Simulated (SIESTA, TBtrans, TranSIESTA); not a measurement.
# Au(111) with the stacking steps -: electron transport

A study of how the conductance of Au(111) with the stacking steps - changes with the level of theory. The current runs along the third cell vector; the first and last atoms are layers of the leads.

Calculated with SIESTA 5.4.2, TranSIESTA 5.4.2 and TBtrans 5.4.2; PBE, numerical atomic orbitals (DZP), PseudoDojo norm-conserving files converted to PSML; other levels are named step by step, in the first sound run; inputs show where later runs differ.

**1. Starting point**

The cell holds 14 atoms: 14 Au. Its edges and angles: a = 2.949 Å, b = 2.949 Å, c = 33.706 Å, α = 90.0°, β = 90.0°, γ = 60.0°. Regions: left electrode layer, 3 atoms (3 Au); scattering region, 8 atoms (8 Au); right electrode layer, 3 atoms (3 Au). The structure's axis is c.

As a file:

```xyz
14
Lattice="2.9486 0.0000 0.0000 1.4743 2.5536 0.0000 0.0000 0.0000 33.7057" Properties=species:S:1:pos:R:3 pbc="T T T"
Au    0.0000    0.0000    1.2038
Au    1.4743    0.8512    3.6113
Au    2.9486    1.7024    6.0189
Au    0.0000    0.0000    8.4264
Au    1.4743    0.8512   10.8340
Au    2.9486    1.7024   13.2415
Au    1.4743    0.8512   15.6491
Au    2.9486    1.7024   18.0566
Au    0.0000    0.0000   20.4642
Au    1.4743    0.8512   22.8717
Au    2.9486    1.7024   25.2793
Au    0.0000    0.0000   27.6868
Au    1.4743    0.8512   30.0944
Au    2.9486    1.7024   32.5019
```

**2. One principal layer of the lead**

First the electrode alone: a periodic run of one principal layer, saved for the self-energies. Its Fermi level is the reference for all that follows.

ELEC.fdf

```
SystemLabel ELEC
NumberOfAtoms 3
NumberOfSpecies 1
%block ChemicalSpeciesLabel
  1 79 Au
%endblock ChemicalSpeciesLabel
LatticeConstant 1.0 Ang
%block LatticeVectors
  2.948635 0.000000 0.000000
  1.474318 2.553593 0.000000
  0.000000 0.000000 7.222652
%endblock LatticeVectors
AtomicCoordinatesFormat Ang
%block AtomicCoordinatesAndAtomicSpecies
  0.000000 0.000000 1.203775 1
  1.474318 0.851198 3.611326 1
  2.948635 1.702395 6.018877 1
%endblock AtomicCoordinatesAndAtomicSpecies
XC.Functional GGA
XC.Authors PBE
PAO.BasisSize DZP
PAO.EnergyShift 0.01 Ry
PAO.SplitNorm 0.15
Mesh.Cutoff 300 Ry
ElectronicTemperature 300 K
Spin non-polarized
MaxSCFIterations 200
SCF.MustConverge true
SCF.DM.Tolerance 0.0001
SCF.H.Tolerance 0.001 eV
SCF.Mixer.Method Pulay
SCF.Mixer.Weight 0.05
SCF.Mixer.History 10
WriteMullikenPop 1
%block kgrid.MonkhorstPack
  10 0 0 0.0
  0 10 0 0.0
  0 0 14 0.0
%endblock kgrid.MonkhorstPack
Diag.ParallelOverK true
TS.HS.Save true
TS.DE.Save true
```

On the command line:

```bash
> OMP_NUM_THREADS=1 mpirun -n 4 siesta ELEC.fdf > dzp.lead.out
```

Log:

```text
[set-up: chosen lines alone; mixer, timer, moment and ruler lines and repeats of a warning are left out throughout]
                           *  WELCOME TO SIESTA  *
reinit: Reading from file ELEC.fdf
reinit: System Label: ELEC
Semicore shell(s) with  8 electrons included in the valence for Au
%block PAO.Basis                 # Define Basis set
# WARNING: This information might be incomplete!
Au                    5                    # Species label, number of l-shells
 n=5   0   1                         # n, l, Nzeta
   2.437
   1.000
 n=6   0   2                         # n, l, Nzeta
   6.130      4.444
   1.000      1.000
 n=5   1   1                         # n, l, Nzeta
   2.867
   1.000
 n=6   1   1                         # n, l, Nzeta
   6.130
   1.000
 n=5   2   2                         # n, l, Nzeta
   4.668      3.122
   1.000      1.000
%endblock PAO.Basis
siesta: System type = bulk
initatomlists: Number of atoms, orbitals, and projectors:      3    57    75
redata: Spin configuration                          = none
redata: Mesh Cutoff                                 =   300.0000 Ry
redata: Max. number of SCF Iter                     =      200
Total number of electrons:    57.000000
siesta: k-grid: Number of k-points = 760
Attempting to read DM from file... Failed...
InitMesh: MESH = 30 x 30 x 80 = 72000
InitMesh: Mesh cutoff (required, used) =   300.000   339.069 Ry
[...]
iscf     Eharris(eV)        E_KS(eV)     FreeEng(eV)     dDmax    Ef(eV) dHmax(eV)
   scf:    1   -12069.544115   -12084.332703   -12084.337711  1.795386  0.643170 12.004225
   scf:    2   -12088.711014   -12086.561812   -12086.566583  0.102107  0.366677 10.622071
   scf:    3   -12097.850610   -12094.424525   -12094.426388  0.656159 -1.478472  0.139268
   scf:    4   -12094.395032   -12094.412785   -12094.414698  0.021450 -1.556364  0.293186
   scf:    5   -12094.431413   -12094.425797   -12094.427629  0.021847 -1.604208  0.020069
   scf:    6   -12094.425604   -12094.425710   -12094.427544  0.001255 -1.597349  0.022590
   scf:    7   -12094.425961   -12094.425860   -12094.427696  0.001782 -1.590698  0.007348
   scf:    8   -12094.425863   -12094.425864   -12094.427700  0.000583 -1.592410  0.002898
mix: Pulay -- inversion failed, > SVD [rank/size] 3 / 7
   scf:    9   -12094.425865   -12094.425864   -12094.427700  0.000133 -1.591821  0.000495
   scf:   10   -12094.425864   -12094.425864   -12094.427700  0.000023 -1.591830  0.000147
SCF Convergence by DM+H criterion
max |DM_out - DM_in|         :     0.0000232210
max |H_out - H_in|      (eV) :     0.0001470454
SCF cycle converged after 10 iterations
[...]
siesta: E_KS(eV) =           -12094.4259
[...]
Max    0.007498    constrained
[...]
siesta: Final energy (eV):
siesta:  Band Struct. =   -1877.686490
siesta:       Kinetic =    3465.733465
siesta:       Hartree =    2219.929971
siesta:         Edftu =       0.000000
siesta:       Eso     =       0.000000
siesta:    Ext. field =       0.000000
siesta:         Exch. =   -2001.146142
siesta:         Corr. =    -123.742734
siesta:     Bulk bias =       0.000000
siesta:   Exch.-corr. =   -2124.888877
siesta:  Ion-electron =   -8258.582469
siesta:       Ion-ion =   -7396.617955
siesta:       Ekinion =       0.000000
siesta: D3 dispersion =       0.000000
siesta:         Total =  -12094.425864
siesta:         Fermi =      -1.591830
[...]
WARNING: BASIS_ENTHALPY and BASIS_HARRIS_ENTHALPY files are deprecated. They will be removed in future releases.
[...]
Mulliken Atomic Populations:
Atom #   charge [q] valence [e]  Species
     1    -0.000016   19.000016  Au
     2     0.000031   18.999969  Au
     3    -0.000015   19.000015  Au
--------------------
 Total     0.000000
[...]
Job completed
Job completed
```

Run time: 15 s. Hardware: 4 MPI ranks of Intel Xeon Platinum 8488C (Sapphire Rapids), shared host; peak memory 0.67 GiB.

This step gave:

```
free energy                                    : -12094.4277 eV
Fermi energy                                   : -1.592 eV
orbitals                                       : 57
largest coupling past the next principal layer : 0 eV
```

SIESTA lists orbital radii in bohr. The longest on the lead's atoms, 6.13 bohr, is 3.24 Å, so two such orbitals overlap up to 6.49 Å; the nearest atoms of layers two apart are 9.78 Å apart. The projectors of the pseudopotentials let the Hamiltonian reach a little farther than the overlap.

A principal layer may touch only the next one. The stored Hamiltonian has no element past the next layer.

**3. Self-consistent junction, 0 V, case PBE, DZP**

This step: PBE, numerical atomic orbitals (DZP), PseudoDojo norm-conserving files converted to PSML; open system by non-equilibrium Green functions (TranSIESTA 5.4.2).

The scattering region is made self-consistent with the leads attached; the density comes from a contour in the complex plane, and the charge is free to flow in or out.

DEV.fdf

```
SystemLabel DEV
NumberOfAtoms 14
NumberOfSpecies 1
%block ChemicalSpeciesLabel
  1 79 Au
%endblock ChemicalSpeciesLabel
LatticeConstant 1.0 Ang
%block LatticeVectors
  2.948635 0.000000 0.000000
  1.474318 2.553593 0.000000
  0.000000 0.000000 33.705709
%endblock LatticeVectors
AtomicCoordinatesFormat Ang
%block AtomicCoordinatesAndAtomicSpecies
  0.000000 0.000000 1.203775 1
  1.474318 0.851198 3.611326 1
  2.948635 1.702395 6.018877 1
  0.000000 0.000000 8.426427 1
  1.474318 0.851198 10.833978 1
  2.948635 1.702395 13.241528 1
  1.474318 0.851198 15.649079 1
  2.948635 1.702395 18.056630 1
  0.000000 0.000000 20.464180 1
  1.474318 0.851198 22.871731 1
  2.948635 1.702395 25.279282 1
  0.000000 0.000000 27.686832 1
  1.474318 0.851198 30.094383 1
  2.948635 1.702395 32.501933 1
%endblock AtomicCoordinatesAndAtomicSpecies
XC.Functional GGA
XC.Authors PBE
PAO.BasisSize DZP
PAO.EnergyShift 0.01 Ry
PAO.SplitNorm 0.15
Mesh.Cutoff 300 Ry
ElectronicTemperature 300 K
Spin non-polarized
MaxSCFIterations 200
SCF.MustConverge true
SCF.DM.Tolerance 0.002
SCF.H.Tolerance 0.03 eV
TS.SCF.DM.Tolerance 0.0001
TS.SCF.H.Tolerance 2.205e-04 Ry
SCF.Mixer.Method Pulay
SCF.Mixer.Weight 0.05
SCF.Mixer.History 10
WriteMullikenPop 1
%block kgrid.MonkhorstPack
  10 0 0 0.0
  0 10 0 0.0
  0 0 2 0.0
%endblock kgrid.MonkhorstPack
%block TS.Elecs
  Left
  Right
%endblock TS.Elecs
%block TS.Elec.Left
  HS ELEC.TSHS
  DM-init bulk
  chemical-potential Left
  semi-inf-direction -A3
  electrode-position 1
  bulk true
  Eta 0.0001 eV
  Out-of-core true
  tbt.Out-of-core false
%endblock TS.Elec.Left
%block TS.Elec.Right
  HS ELEC.TSHS
  DM-init bulk
  chemical-potential Right
  semi-inf-direction +A3
  electrode-position end -1
  bulk true
  Eta 0.0001 eV
  Out-of-core true
  tbt.Out-of-core false
%endblock TS.Elec.Right
%block TS.ChemPots
  Left
  Right
%endblock TS.ChemPots
%block TS.ChemPot.Left
  mu V/2
  contour.eq
    begin
      C-Left
      T-Left
    end
%endblock TS.ChemPot.Left
%block TS.Contour.C-Left
  part circle
  from -130.0 eV + V/2 to -10 kT + V/2
  points 40
  method g-legendre
%endblock TS.Contour.C-Left
%block TS.Contour.T-Left
  part tail
  from prev to inf
  points 10
  method g-fermi
%endblock TS.Contour.T-Left
%block TS.ChemPot.Right
  mu -V/2
  contour.eq
    begin
      C-Right
      T-Right
    end
%endblock TS.ChemPot.Right
%block TS.Contour.C-Right
  part circle
  from -130.0 eV - V/2 to -10 kT - V/2
  points 40
  method g-legendre
%endblock TS.Contour.C-Right
%block TS.Contour.T-Right
  part tail
  from prev to inf
  points 10
  method g-fermi
%endblock TS.Contour.T-Right
TS.Elecs.Neglect.Principal true
TS.Contours.Eq.Pole 2.5 eV
%block TS.Contours.nEq
  neq
%endblock TS.Contours.nEq
%block TS.Contour.nEq.neq
  part line
  from -|V|/2 - 5 kT to |V|/2 + 5 kT
  delta 0.02 eV
  method mid-rule
%endblock TS.Contour.nEq.neq
Diag.ParallelOverK true
SaveElectrostaticPotential true
DM.UseSaveDM true
SolutionMethod transiesta
TS.Voltage 0 eV
TS.SCF.dQ.Converge false
TS.Contours.nEq.Eta 0.005 eV
```

On the command line:

```bash
> OMP_NUM_THREADS=1 mpirun -n 4 siesta DEV.fdf > dzp.scf0.out
```

Log:

```text
[set-up: chosen lines alone; mixer, timer, moment and ruler lines and repeats of a warning are left out throughout]
                           *  WELCOME TO SIESTA  *
reinit: Reading from file DEV.fdf
reinit: System Label: DEV
Semicore shell(s) with  8 electrons included in the valence for Au
# WARNING: This information might be incomplete!
siesta: System type = bulk
initatomlists: Number of atoms, orbitals, and projectors:     14   266   350
redata: Spin configuration                          = none
redata: Mesh Cutoff                                 =   300.0000 Ry
redata: Max. number of SCF Iter                     =      200
Total number of electrons:   266.000000
siesta: k-grid: Number of k-points = 116
Electrode: Left has very few k-points in the semi-infinite direction, at least 20 is recommended.
ts: Voltage                                         =    0.0000 Volts
ts: Electronic temperature                          =  300.000000 K
ts: Solution method                                 =    BTD
ts:           >> Electrodes <<
ts: >> Left
ts:   Semi-infinite direction for electrode         = negative wrt. E3
ts:   Chemical shift                                =    0.000000 eV
ts:   Electronic temperature                        =  300.000000 K
ts:   Bulk H, S in electrode region                 =    T
ts: >> Right
ts:   Semi-infinite direction for electrode         = positive wrt. E3
ts:   Chemical shift                                =    0.000000 eV
ts:   Electronic temperature                        =  300.000000 K
ts:   Bulk H, S in electrode region                 =    T
ts:            >> Residual contour <<
ts:    Number of poles                              =   16
ts:          >> Equilibrium contour <<
 Left principal cell is perfect!
 Right principal cell is perfect!
Attempting to read DM, EDM from TSDE file... Failed...
Attempting to read DM from file... Failed...
transiesta: Initialization run using siesta
InitMesh: MESH = 30 x 30 x 360 = 324000
InitMesh: Mesh cutoff (required, used) =   300.000   315.283 Ry
[...]
iscf     Eharris(eV)        E_KS(eV)     FreeEng(eV)     dDmax    Ef(eV) dHmax(eV)
   scf:    1   -56323.667577   -56393.259088   -56393.283788  1.845123  0.627349 14.945112
   scf:    2   -56377.723662   -56392.760192   -56392.779073  0.190972  0.378799 70.127833
   scf:    3   -56372.992987   -56383.513030   -56383.530610  0.029589  0.460133 89.395999
   scf:    4   -56429.233478   -56418.416279   -56418.434210  0.268799 -0.440977 20.000903
   scf:    5   -56434.819386   -56434.979157   -56434.988974  0.567612 -2.758247 40.128767
   scf:    6   -56441.191502   -56438.506155   -56438.515433  0.053048 -2.749000 24.559422
   scf:    7   -56440.561934   -56440.609831   -56440.619147  0.076834 -2.705142  0.519179
   scf:    8   -56439.731411   -56440.309900   -56440.319462  0.024603 -2.676619  9.478774
   scf:    9   -56440.310810   -56440.313822   -56440.323509  0.010602 -2.700580  9.420993
   scf:   10   -56437.204965   -56439.803687   -56439.812918  0.066926 -2.756933 15.295490
   scf:   11   -56440.727941   -56440.613346   -56440.623056  0.043756 -2.781867  1.399001
   scf:   12   -56440.617766   -56440.616216   -56440.626049  0.001976 -2.810087  1.091848
   scf:   13   -56440.626139   -56440.623803   -56440.633673  0.004999 -2.821712  0.324556
   scf:   14   -56440.621143   -56440.623600   -56440.633532  0.003166 -2.835858  0.789430
   scf:   15   -56440.626111   -56440.625614   -56440.635518  0.001636 -2.838385  0.109801
   scf:   16   -56440.625679   -56440.625651   -56440.635553  0.000195 -2.840232  0.054475
   scf:   17   -56440.625678   -56440.625681   -56440.635574  0.000470 -2.842706  0.039290
   scf:   18   -56440.625665   -56440.625680   -56440.635578  0.000357 -2.844836  0.023090
SCF Convergence by DM+H criterion
max |DM_out - DM_in|         :     0.0003568453
max |H_out - H_in|      (eV) :     0.0230901971
SCF cycle converged after 18 iterations
[...]
*  WELCOME TO TRANSIESTA  *
[...]
transiesta: Initializing bulk DM in electrodes.
[...]
transiesta: Charge distribution, target =    266.00000
Total charge                  [Q]  :    266.00211
Device                        [D]  :    151.57682
Left                          [E1] :    56.57919
Left                 / device [C1] :     0.42322
Right                         [E2] :    56.57919
Right                / device [C2] :     0.42288
Other                         [O]  :      0.42081
Excess charge                [dQ]  :  2.10685E-03
ts-q:         D        E1        C1        E2        C2         dQ
ts-q:   151.650    56.579     0.435    56.579     0.432  0.952E-01
[...]
iscf     Eharris(eV)        E_KS(eV)     FreeEng(eV)     dDmax    Ef(eV) dHmax(eV)
ts-scf:    1   -63771.017955   -63770.693017   -63770.693017  0.013347 -2.844836  3.140739
ts-q:   151.251    56.579     0.390    56.579     0.414 -0.366E+00
ts-scf:    2   -63760.381955   -63768.266522   -63768.266522  0.066718 -2.844836 16.711707
ts-q:   151.584    56.579     0.425    56.579     0.421  0.865E-02
ts-scf:    3   -63771.672186   -63770.319813   -63770.319813  0.057887 -2.844836  1.085071
ts-q:   151.584    56.579     0.423    56.579     0.425  0.108E-01
ts-scf:    4   -63770.384587   -63770.354366   -63770.354366  0.005324 -2.844836  0.574012
ts-q:   151.579    56.579     0.424    56.579     0.424  0.666E-02
ts-scf:    5   -63770.347762   -63770.354022   -63770.354022  0.001613 -2.844836  0.187531
ts-q:   151.576    56.579     0.423    56.579     0.423  0.151E-02
ts-scf:    6   -63770.289930   -63770.325427   -63770.325427  0.001133 -2.844836  0.072262
ts-q:   151.577    56.579     0.423    56.579     0.423  0.248E-02
ts-scf:    7   -63770.323921   -63770.324069   -63770.324069  0.000289 -2.844836  0.013886
ts-q:   151.578    56.579     0.423    56.579     0.423  0.290E-02
ts-scf:    8   -63770.309256   -63770.316410   -63770.316410  0.000286 -2.844836  0.043142
ts-q:   151.576    56.579     0.423    56.579     0.423  0.457E-03
ts-scf:    9   -63770.293749   -63770.306716   -63770.306716  0.000633 -2.844836  0.111072
ts-q:   151.579    56.579     0.423    56.579     0.423  0.386E-02
ts-scf:   10   -63770.326859   -63770.314787   -63770.314787  0.000908 -2.844836  0.104511
ts-q:   151.575    56.579     0.423    56.579     0.423 -0.260E-03
ts-scf:   11   -63770.286852   -63770.303671   -63770.303671  0.001144 -2.844836  0.157287
ts-q:   151.577    56.579     0.423    56.579     0.423  0.176E-02
ts-scf:   12   -63770.318581   -63770.309864   -63770.309864  0.000486 -2.844836  0.036840
ts-q:   151.578    56.579     0.423    56.579     0.423  0.231E-02
ts-scf:   13   -63770.313359   -63770.311266   -63770.311266  0.000149 -2.844836  0.000658
ts-q:   151.578    56.579     0.423    56.579     0.423  0.231E-02
ts-scf:   14   -63770.311363   -63770.311315   -63770.311315  0.000006 -2.844836  0.000577
SCF Convergence by DM+H criterion
max |DM_out - DM_in|         :     0.0000064361
max |H_out - H_in|      (eV) :     0.0005773363
     Q(TS) - Q(dev)          :     0.0023083143
SCF cycle converged after 14 iterations
[...]
siesta: E_KS(eV) =           -56440.6815
[...]
Max    0.048905    constrained
[...]
Max    0.048905    constrained
[...]
transiesta: Charge distribution, target =    266.00000
Total charge                  [Q]  :    266.00231
Device                        [D]  :    151.57753
Left                          [E1] :    56.57919
Left                 / device [C1] :     0.42291
Right                         [E2] :    56.57919
Right                / device [C2] :     0.42268
Other                         [O]  :      0.42081
Excess charge                [dQ]  :  2.30831E-03
[...]
siesta: Final energy (eV):
siesta:  Band Struct. =   -9097.891570
siesta:       Kinetic =   16173.601101
siesta:       Hartree =   10024.599767
siesta:         Edftu =       0.000000
siesta:       Eso     =       0.000000
siesta:    Ext. field =       0.000000
siesta:         Exch. =   -9338.746325
siesta:         Corr. =    -577.468282
siesta:     Bulk bias =       0.000000
siesta:   Exch.-corr. =   -9916.214607
siesta:  Ion-electron =  -38205.343281
siesta:       Ion-ion =  -34517.324473
siesta:       Ekinion =       0.000000
siesta: D3 dispersion =       0.000000
siesta:         Total =  -56440.681493
ts:         E-dN  =       0.000000
ts:     Band Stru =   -5197.439876
ts:       Kinetic =    9248.570184
ts:      Ion-elec =  -38609.942186
ts:         Total =  -63770.311315
siesta:         Fermi =      -2.844836
siesta: Atomic forces (eV/Ang):
siesta:      1    0.000000    0.000000   -0.004132
siesta:      2   -0.000000   -0.000001    0.019414
siesta:      3    0.000000    0.000001    0.014681
siesta:      4    0.000000    0.000000   -0.017241
siesta:      5   -0.000001   -0.000001   -0.033263
siesta:      6   -0.000004   -0.000002   -0.048905
siesta:      7    0.000003    0.000001    0.048057
siesta:      8    0.000001    0.000001    0.033627
siesta:      9   -0.000000   -0.000000    0.002453
siesta:     10   -0.000001   -0.000000   -0.009415
siesta:     11    0.000001    0.000001    0.034198
siesta:     12   -0.000000   -0.000000   -0.024803
siesta:     13   -0.000000   -0.000001   -0.019441
siesta:     14    0.000001    0.000001    0.004124
siesta: ----------------------------------------
siesta:    Tot   -0.000000    0.000001   -0.000645
[...]
WARNING: BASIS_ENTHALPY and BASIS_HARRIS_ENTHALPY files are deprecated. They will be removed in future releases.
[...]
Mulliken Atomic Populations:
Atom #   charge [q] valence [e]  Species
     1    -0.000016   19.000016  Au
     2     0.000008   18.999992  Au
     3    -0.001039   19.001039  Au
     4     0.000228   18.999772  Au
     5     0.006091   18.993909  Au
     6    -0.006182   19.006182  Au
     7    -0.006394   19.006394  Au
     8     0.006064   18.993936  Au
     9    -0.000147   19.000147  Au
    10    -0.000309   19.000309  Au
    11     0.000322   18.999678  Au
    12    -0.000929   19.000929  Au
    13     0.000010   18.999990  Au
    14    -0.000015   19.000015  Au
--------------------
 Total    -0.002308
[...]
Job completed
Job completed
```

The job ended after 2.5 min (4 MPI ranks; peak memory 0.85 GiB).

This step gave:

```yaml
orbitals: 266
excess_charge_of_the_open_region: 0.00231 e
```

The open region is not held to a fixed charge; it ends 0.0023 electron over neutrality, which is small.

(Part 1 of 3 ends here.)

[Logs are printed without paths, hosts, clocks, repeated set-up lines and the standing remarks that a program may print on its own settings, such as how far it seeks lower states.]

[Hosts, paths, dates, database ids (printed as entryN), source tags and the programs' standing remarks are cut or masked in the printed files.]

[The hand estimate by Mott's formula is printed only where it lies within 25 % of the full integral.]
